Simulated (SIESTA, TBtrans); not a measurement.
# Transport through 13 atomic layers of GaAs(001), As-terminated, between Au(100) leads (relaxed at zero bias, lead layers held), part 2 of 3

Which level of theory is enough for the transmission of 13 atomic layers of GaAs(001), As-terminated, between Au(100) leads (relaxed at zero bias, lead layers held)? The current runs along the third cell vector; the first and last atoms are layers of the leads.

SIESTA 5.4.2 and TBtrans 5.4.2; PBE, numerical atomic orbitals (DZP), PseudoDojo norm-conserving files converted to PSML; other levels are named step by step (the session's first sound run).

So far. Step 2 (Relaxing the channel): The path lists 6 of the run's 7 geometries; the energy of the last one is missing from the table. From the first geometry to the last the energy changes by -0.423 eV. Step 3 (One principal layer of the lead): SIESTA lists orbital radii in bohr. The longest on the lead's atoms, 6.13 bohr, is 3.24 Å, so two such orbitals overlap up to 6.49 Å; the nearest atoms of layers two apart are 10.63 Å apart.

## Step 4: Self-consistent junction, 0 V, case PBE, DZP, periodic

This step: PBE, numerical atomic orbitals (DZP), PseudoDojo norm-conserving files converted to PSML; periodic run of the junction (SIESTA 5.4.2).

System of this step: 13 atomic layers of GaAs(001), As-terminated, between Au(100) leads as built, then relaxed. The cell holds 39 atoms: 26 Au, 7 As and 6 Ga. Cell: a = 4.170 Å, b = 4.170 Å, c = 45.078 Å, α = 90.0°, β = 90.0°, γ = 90.0°. Regions: left electrode layer, 8 atoms (8 Au); scattering region, 23 atoms (10 Au, 7 As and 6 Ga); right electrode layer, 8 atoms (8 Au). The structure's axis is c.

The junction runs as a periodic cell, and its Hamiltonian is saved for the transmission.

Contents of DEV.fdf:

```
SystemLabel DEV
NumberOfAtoms 39
NumberOfSpecies 3
%block ChemicalSpeciesLabel
  1 79 Au
  2 33 As
  3 31 Ga
%endblock ChemicalSpeciesLabel
LatticeConstant 1.0 Ang
%block LatticeVectors
  4.170000 0.000000 0.000000
  0.000000 4.170000 0.000000
  0.000000 0.000000 45.078411
%endblock LatticeVectors
AtomicCoordinatesFormat Ang
%block AtomicCoordinatesAndAtomicSpecies
  0.000000 0.000000 1.042500 1
  2.085000 2.085000 1.042500 1
  2.085000 0.000000 3.127500 1
  0.000000 2.085000 3.127500 1
  0.000000 0.000000 5.212500 1
  2.085000 2.085000 5.212500 1
  2.085000 0.000000 7.297500 1
  0.000000 2.085000 7.297500 1
  -0.000000 0.000000 9.323392 1
  2.085000 2.085000 9.307580 1
  2.085000 0.000000 11.226063 1
  0.000000 2.085000 11.547088 1
  -0.000000 0.000000 13.153594 2
  2.085000 -0.000000 14.565656 3
  2.085000 2.085000 15.924268 2
  -0.000000 2.085000 17.316528 3
  0.000000 0.000000 18.702957 2
  2.085000 -0.000000 20.101314 3
  2.085000 2.085000 21.503432 2
  0.000000 2.085000 22.901961 3
  -0.000000 0.000000 24.301780 2
  2.085000 -0.000000 25.683704 3
  2.085000 2.085000 27.069003 2
  0.000000 2.085000 28.431260 3
  0.000000 -0.000000 29.843654 2
  2.085000 -0.000000 31.447767 1
  -0.000000 2.085000 31.766646 1
  0.000000 0.000000 33.684555 1
  2.085000 2.085000 33.703547 1
  2.085000 0.000000 35.734605 1
  0.000000 2.085000 35.741418 1
  0.000000 0.000000 37.780911 1
  2.085000 2.085000 37.780911 1
  2.085000 0.000000 39.865911 1
  0.000000 2.085000 39.865911 1
  0.000000 0.000000 41.950911 1
  2.085000 2.085000 41.950911 1
  2.085000 0.000000 44.035911 1
  0.000000 2.085000 44.035911 1
%endblock AtomicCoordinatesAndAtomicSpecies
XC.Functional GGA
XC.Authors PBE
PAO.BasisSize DZP
PAO.EnergyShift 0.01 Ry
PAO.SplitNorm 0.15
Mesh.Cutoff 300 Ry
ElectronicTemperature 300 K
Spin non-polarized
MaxSCFIterations 200
SCF.MustConverge true
SCF.DM.Tolerance 0.0001
SCF.H.Tolerance 0.001 eV
SCF.Mixer.Method Pulay
SCF.Mixer.Weight 0.05
SCF.Mixer.History 10
WriteMullikenPop 1
%block kgrid.MonkhorstPack
  6 0 0 0.0
  0 6 0 0.0
  0 0 2 0.0
%endblock kgrid.MonkhorstPack
%block TS.Elecs
  Left
  Right
%endblock TS.Elecs
%block TS.Elec.Left
  HS ELEC.TSHS
  DM-init bulk
  chemical-potential Left
  semi-inf-direction -A3
  electrode-position 1
  bulk true
  Eta 0.0001 eV
  Out-of-core true
  tbt.Out-of-core false
%endblock TS.Elec.Left
%block TS.Elec.Right
  HS ELEC.TSHS
  DM-init bulk
  chemical-potential Right
  semi-inf-direction +A3
  electrode-position end -1
  bulk true
  Eta 0.0001 eV
  Out-of-core true
  tbt.Out-of-core false
%endblock TS.Elec.Right
%block TS.ChemPots
  Left
  Right
%endblock TS.ChemPots
%block TS.ChemPot.Left
  mu V/2
  contour.eq
    begin
      C-Left
      T-Left
    end
%endblock TS.ChemPot.Left
%block TS.Contour.C-Left
  part circle
  from -130.0 eV + V/2 to -10 kT + V/2
  points 40
  method g-legendre
%endblock TS.Contour.C-Left
%block TS.Contour.T-Left
  part tail
  from prev to inf
  points 10
  method g-fermi
%endblock TS.Contour.T-Left
%block TS.ChemPot.Right
  mu -V/2
  contour.eq
    begin
      C-Right
      T-Right
    end
%endblock TS.ChemPot.Right
%block TS.Contour.C-Right
  part circle
  from -130.0 eV - V/2 to -10 kT - V/2
  points 40
  method g-legendre
%endblock TS.Contour.C-Right
%block TS.Contour.T-Right
  part tail
  from prev to inf
  points 10
  method g-fermi
%endblock TS.Contour.T-Right
TS.Elecs.Neglect.Principal true
TS.Contours.Eq.Pole 2.5 eV
%block TS.Contours.nEq
  neq
%endblock TS.Contours.nEq
%block TS.Contour.nEq.neq
  part line
  from -|V|/2 - 5 kT to |V|/2 + 5 kT
  delta 0.02 eV
  method mid-rule
%endblock TS.Contour.nEq.neq
Diag.ParallelOverK true
SaveElectrostaticPotential true
DM.UseSaveDM true
SolutionMethod diagon
TS.HS.Save true
```

The run is started by

```console
> OMP_NUM_THREADS=1 mpirun -n 4 siesta DEV.fdf > periodic.scf0.out
```

Output:

```text
[set-up: chosen lines alone; mixer, timer, moment and ruler lines and repeats of a warning are left out throughout]
                           *  WELCOME TO SIESTA  *
reinit: Reading from file DEV.fdf
reinit: System Label: DEV
Semicore shell(s) with  8 electrons included in the valence for Au
Semicore shell(s) with 10 electrons included in the valence for As
Semicore shell(s) with 10 electrons included in the valence for Ga
# WARNING: This information might be incomplete!
siesta: System type = bulk
initatomlists: Number of atoms, orbitals, and projectors:     39   728   884
redata: Spin configuration                          = none
redata: Mesh Cutoff                                 =   300.0000 Ry
redata: Max. number of SCF Iter                     =      200
Total number of electrons:   677.000000
siesta: k-grid: Number of k-points = 46
Attempting to read DM from file... Failed...
InitMesh: MESH = 48 x 48 x 480 = 1105920
InitMesh: Mesh cutoff (required, used) =   300.000   313.363 Ry
[...]
iscf     Eharris(eV)        E_KS(eV)     FreeEng(eV)     dDmax    Ef(eV) dHmax(eV)
   scf:    1  -123447.785109  -132805.248367  -132805.356830  1.713153 -0.356165479.360423
   scf:    2   723839.064421   127794.252094   127794.220058 25.777343 -0.512784**********
   scf:    3  -132199.743520  -137271.583417  -137271.612258 25.973633 -1.300911 98.942022
   scf:    4  -137349.853604  -137422.180597  -137422.206013  0.342530 -1.318322 33.438226
   scf:    5  -137397.305461  -137423.836820  -137423.860090  0.128093 -1.354858 40.888619
   scf:    6  -137461.656629  -137455.619054  -137455.642598  0.193444 -1.508862 16.075938
   scf:    7  -137480.672989  -137468.775102  -137468.795546  0.105136 -1.630291 10.571374
   scf:    8  -137504.222471  -137489.655344  -137489.673676  0.273401 -1.966678  5.914910
   scf:    9  -137496.291288  -137493.598040  -137493.617846  0.112907 -2.100512  5.027972
   scf:   10  -137495.631749  -137495.283991  -137495.304094  0.119268 -2.274869  3.519369
   scf:   11  -137495.600741  -137495.514355  -137495.534767  0.023118 -2.290233  2.590995
   scf:   12  -137495.552677  -137495.671098  -137495.690589  0.024393 -2.346686  1.443559
   scf:   13  -137495.674993  -137495.705749  -137495.725342  0.017146 -2.350565  0.923597
   scf:   14  -137495.619133  -137495.696783  -137495.717330  0.011304 -2.362149  1.417350
   scf:   15  -137495.734549  -137495.720914  -137495.741137  0.004104 -2.362271  0.696008
   scf:   16  -137495.703124  -137495.716135  -137495.736641  0.007126 -2.371009  0.903053
   scf:   17  -137495.740136  -137495.735181  -137495.755294  0.008121 -2.376282  0.183167
   scf:   18  -137495.736195  -137495.735877  -137495.755967  0.000742 -2.377868  0.066237
   scf:   19  -137495.736188  -137495.736072  -137495.756132  0.000534 -2.378522  0.037012
   scf:   20  -137495.736389  -137495.736265  -137495.756293  0.001986 -2.380191  0.034290
   scf:   21  -137495.736288  -137495.736283  -137495.756318  0.000242 -2.380305  0.010702
   scf:   22  -137495.736326  -137495.736305  -137495.756337  0.000372 -2.380590  0.006666
   scf:   23  -137495.736348  -137495.736328  -137495.756357  0.000494 -2.380731  0.005975
   scf:   24  -137495.736342  -137495.736335  -137495.756363  0.000242 -2.380662  0.004686
   scf:   25  -137495.736347  -137495.736341  -137495.756367  0.000316 -2.380779  0.002897
   scf:   26  -137495.736344  -137495.736343  -137495.756369  0.000109 -2.380823  0.002577
   scf:   27  -137495.736343  -137495.736343  -137495.756369  0.000162 -2.381067  0.001276
   scf:   28  -137495.736343  -137495.736343  -137495.756370  0.000035 -2.381103  0.000922
SCF Convergence by DM+H criterion
max |DM_out - DM_in|         :     0.0000347979
max |H_out - H_in|      (eV) :     0.0009224148
SCF cycle converged after 28 iterations
[...]
siesta: E_KS(eV) =          -137495.7363
[...]
Max    0.330137    constrained
[...]
siesta: Final energy (eV):
siesta:  Band Struct. =  -20828.832517
siesta:       Kinetic =   54838.739441
siesta:       Hartree =  186805.010632
siesta:         Edftu =       0.000000
siesta:       Eso     =       0.000000
siesta:    Ext. field =       0.000000
siesta:         Exch. =  -24883.165539
siesta:         Corr. =   -1482.763054
siesta:     Bulk bias =       0.000000
siesta:   Exch.-corr. =  -26365.928593
siesta:  Ion-electron = -430798.395021
siesta:       Ion-ion =   78024.837198
siesta:       Ekinion =       0.000000
siesta: D3 dispersion =       0.000000
siesta:         Total = -137495.736343
siesta:         Fermi =      -2.381103
[...]
WARNING: BASIS_ENTHALPY and BASIS_HARRIS_ENTHALPY files are deprecated. They will be removed in future releases.
[...]
Job completed
Job completed
```

Wall time 9.6 min (4 MPI ranks of Arm Neoverse V1, shared host); peak memory 1.6 GiB.

This step gave:

```
free energy  : -137495.7564 eV
Fermi energy : -2.381 eV
orbitals     : 728
lead step    : -0.03087 eV
```

This run is periodic; the leads' self-energies come in only at the next step. Counted from each run's Fermi level, the end layer's on-site energies lie 0.031 eV from those of the bulk electrode, a small step on average.

## Step 5: T(E) at 0 V, case PBE, DZP, periodic

This step: PBE, numerical atomic orbitals (DZP), PseudoDojo norm-conserving files converted to PSML; Hamiltonian of the periodic cell between leads' self-energies (TBtrans 5.4.2).

With the Hamiltonian fixed, the transmission follows on an energy grid along the real axis; no further self-consistency is needed.

Contents of TBT.fdf:

```
TS.Voltage 0 eV
TBT.HS DEV.TSHS
%block TBT.k
  12 0 0 0.0
  0 12 0 0.0
  0 0 1 0.0
%endblock TBT.k
%block TBT.Contour.line
  from -1.02 eV to 1.02 eV
  delta 0.04 eV
  method mid-rule
%endblock TBT.Contour.line
TBT.T.Bulk true
TBT.DOS.Gf true
TBT.T.Eig 0
TBT.Elecs.Eta 0.0001 eV
%include DEV.fdf
```

The run is started by

```console
> OMP_NUM_THREADS=1 mpirun -n 4 tbtrans TBT.fdf > periodic.tbt0.out
```

Output:

```text
[set-up: chosen lines alone; mixer, timer, moment and ruler lines and repeats of a warning are left out throughout]
                           *  WELCOME TO TBtrans  *
reinit: Reading from file TBT.fdf
reinit: System Label: DEV
tbt: Number of transport k-points = 74
tbt: Electronic temperature (reference)             =  300.0000 K
tbt: No applied bias
tbt:           >> Electrodes <<
tbt: >> Left
tbt:   Chemical shift                               =    0.000000 eV
tbt:   Electronic temperature                       =  300.000000 K
tbt:   Electrode self-energy imaginary Eta          =  0.1000E-03 eV
tbt: >> Right
tbt:   Chemical shift                               =    0.000000 eV
tbt:   Electronic temperature                       =  300.000000 K
tbt:   Electrode self-energy imaginary Eta          =  0.1000E-03 eV
ts:              >> TBtrans contour <<
 Left principal cell is perfect!
 Right principal cell is perfect!
Region (23): [A]-device
  [ 9 -- 31 ]
  [ 1 -- 8 ]
  [ 9 -- 14 ]
  [ 32 -- 39 ]
  [ 25 -- 31 ]
Region (5): [TRI] device region
tbt: [memory] sum of electrode and sparse: 13.216 MB
tbt: Estimated file size of DEV.TBT.nc: 10.534 MB
[...]
Currents (ensure entire Fermi function window):
Left -> Right, V [V] / I [A]:  0.00000     V /  0.00000     A
Left -> Right, V [V] / P [W]:  0.00000     V /  0.00000     W
```

Run time: 6.3 min. Hardware: 4 MPI ranks; peak memory 0.23 GiB.

This step gave:

```
transmission at the Fermi level : 0.03562
open channels of the lead       : 1.923
conductance                     : 0.04169 G₀
conductance per area            : 1.86e13 S/m²
```

One spin. Transmission against energy, zero at the Fermi level:

```tsv
energy (eV)	transmission
-1.000	0.119
-0.960	0.0936
-0.920	0.128
-0.880	0.110
-0.840	0.0733
-0.800	0.0568
-0.720	0.0484
-0.680	0.0350
-0.640	0.0267
-0.560	0.0294
-0.520	0.0294
-0.440	0.0273
-0.400	0.0282
-0.360	0.0299
-0.280	0.0360
-0.240	0.0460
-0.200	0.0548
-0.120	0.0471
-0.080	0.0593
-0.040	0.0392
0.000	0.0356
0.040	0.0458
0.080	0.0461
0.120	0.0472
0.200	0.0603
0.240	0.0662
0.280	0.0694
0.360	0.0745
0.400	0.0998
0.440	0.0762
0.520	0.0769
0.560	0.0801
0.640	0.0924
0.680	0.103
0.720	0.113
0.800	0.132
0.840	0.142
0.880	0.153
0.960	0.182
1.000	0.197
```

At the mean Fermi level; k in fractions of b1, b2. Transmission by k, the first 40 of 74 rows:

```tsv
k1	k2	weight	t
-0.4167	0	0.01389	0.2423
-0.3333	0	0.01389	0.1283
-0.25	0	0.01389	0.1156
-0.1667	0	0.01389	0.07284
-0.08333	0	0.01389	0.2218
0	0	0.006944	0.9963
0.5	0	0.006944	0.274
-0.4167	0.08333	0.01389	0.01582
-0.3333	0.08333	0.01389	0.01113
-0.25	0.08333	0.01389	0.013
-0.1667	0.08333	0.01389	0.003142
-0.08333	0.08333	0.01389	0.01536
0	0.08333	0.01389	0.2169
0.08333	0.08333	0.01389	0.01536
0.1667	0.08333	0.01389	0.003142
0.25	0.08333	0.01389	0.013
0.3333	0.08333	0.01389	0.01113
0.4167	0.08333	0.01389	0.01582
0.5	0.08333	0.01389	0.01529
-0.4167	0.1667	0.01389	1.96e-4
-0.3333	0.1667	0.01389	4.66e-4
-0.25	0.1667	0.01389	0.001311
-0.1667	0.1667	0.01389	1.37e-4
-0.08333	0.1667	0.01389	0.00347
0	0.1667	0.01389	0.07326
0.08333	0.1667	0.01389	0.00347
0.1667	0.1667	0.01389	1.37e-4
0.25	0.1667	0.01389	0.001311
0.3333	0.1667	0.01389	4.66e-4
0.4167	0.1667	0.01389	1.96e-4
0.5	0.1667	0.01389	6.59e-5
-0.4167	0.25	0.01389	1.72e-5
-0.3333	0.25	0.01389	3.34e-5
-0.25	0.25	0.01389	5.12e-6
-0.1667	0.25	0.01389	0.001327
-0.08333	0.25	0.01389	0.01247
0	0.25	0.01389	0.1178
0.08333	0.25	0.01389	0.01247
0.1667	0.25	0.01389	0.001327
0.25	0.25	0.01389	5.12e-6
```

Mulliken DOS an atom, one spin over height of the atomic layer and energy from the Fermi level.

Values in states/eV, 12 rows by 16 columns, each cell a mean:
```
0.14 0.12 0.12 0.10 0.07 0.06 0.05 0.05 0.05 0.06 0.07 0.10 0.12 0.12 0.13 0.15
0.13 0.12 0.11 0.09 0.06 0.04 0.03 0.03 0.03 0.04 0.06 0.09 0.11 0.11 0.12 0.13
0.13 0.12 0.11 0.08 0.05 0.04 0.03 0.02 0.02 0.04 0.05 0.08 0.10 0.11 0.12 0.14
0.14 0.17 0.18 0.09 0.05 0.04 0.03 0.03 0.03 0.04 0.06 0.11 0.30 0.28 0.16 0.15
0.15 0.19 0.20 0.10 0.05 0.03 0.02 0.02 0.02 0.03 0.05 0.09 0.17 0.17 0.14 0.15
0.13 0.16 0.16 0.08 0.05 0.03 0.02 0.02 0.02 0.03 0.04 0.08 0.14 0.16 0.13 0.13
0.14 0.17 0.17 0.08 0.05 0.03 0.02 0.02 0.02 0.03 0.04 0.07 0.15 0.18 0.14 0.15
0.15 0.19 0.19 0.08 0.05 0.03 0.02 0.02 0.02 0.03 0.04 0.08 0.17 0.19 0.16 0.14
0.14 0.16 0.15 0.07 0.05 0.03 0.02 0.02 0.02 0.03 0.04 0.07 0.14 0.17 0.14 0.15
0.13 0.15 0.14 0.07 0.05 0.03 0.02 0.03 0.02 0.03 0.04 0.07 0.13 0.16 0.13 0.13
0.16 0.19 0.18 0.08 0.07 0.05 0.04 0.05 0.03 0.05 0.06 0.08 0.16 0.19 0.16 0.14
0.17 0.20 0.18 0.10 0.08 0.07 0.05 0.07 0.05 0.07 0.07 0.10 0.17 0.20 0.16 0.15
```
Columns: height of the atomic layer (Å) from 9.32 to 35.7 (not evenly spaced); rows upwards: energy from the Fermi level (eV) from -1 to 1.

One spin. The open channels of the lead by energy, zero at the Fermi level:

```tsv
energy (eV)	open channels of the lead
-1.000	1.62
-0.960	1.62
-0.880	1.56
-0.840	1.62
-0.800	1.62
-0.720	1.67
-0.680	1.67
-0.640	1.70
-0.560	1.70
-0.520	1.76
-0.440	1.78
-0.400	1.78
-0.360	1.78
-0.280	1.81
-0.240	1.81
-0.200	1.81
-0.120	1.87
-0.080	1.92
-0.040	1.92
0.000	1.92
0.040	1.92
0.080	1.87
0.120	1.87
0.200	1.92
0.240	1.92
0.280	1.92
0.360	1.98
0.400	1.98
0.440	1.98
0.520	1.92
0.560	1.98
0.640	1.98
0.680	1.98
0.720	2.01
0.800	2.06
0.840	2.06
0.880	2.06
0.960	2.09
1.000	2.15
```

One spin; device region. Table of density of states, device by energy, zero at the Fermi level; read off at these points:

```tsv
energy (eV)	density of states, device (states/eV)
-1.000	3.08
-0.920	2.77
-0.840	3.88
-0.800	2.55
-0.720	2.44
-0.600	2.17
-0.520	2.13
-0.440	2.24
-0.320	2.38
-0.240	2.51
-0.200	2.67
-0.160	2.43
-0.040	2.30
0.000	2.15
0.040	2.88
0.160	1.98
0.240	2.11
0.320	3.18
0.400	5.37
0.440	2.11
0.520	1.99
0.600	2.01
0.720	2.07
0.800	2.14
0.920	2.31
1.000	2.53
```

The conductance is 0.0417 G0. That is a thermal mean; T at the Fermi level itself gives 0.0356 G0, and T(E) is not smooth near it. By hand: With G0 = 2e²/h = 77.48 µS, G = 0.0417 × 77.48 µS = 3.23 µS, a resistance of 310 kΩ a cell. Per area that is a resistance of 0.0538 Ω µm². The largest transmission lies at normal incidence, 1.00.

[end of part 2 of 3]

[Logs are printed without paths, hosts, clocks, repeated set-up lines and the standing remarks that a program may print on its own settings, such as how far it seeks lower states.]

[Hosts, paths, dates, database ids (printed as entryN), source tags and the programs' standing remarks are cut or masked in the printed files.]

[The hand estimate by Mott's formula is printed only where it lies within 25 % of the full integral.]
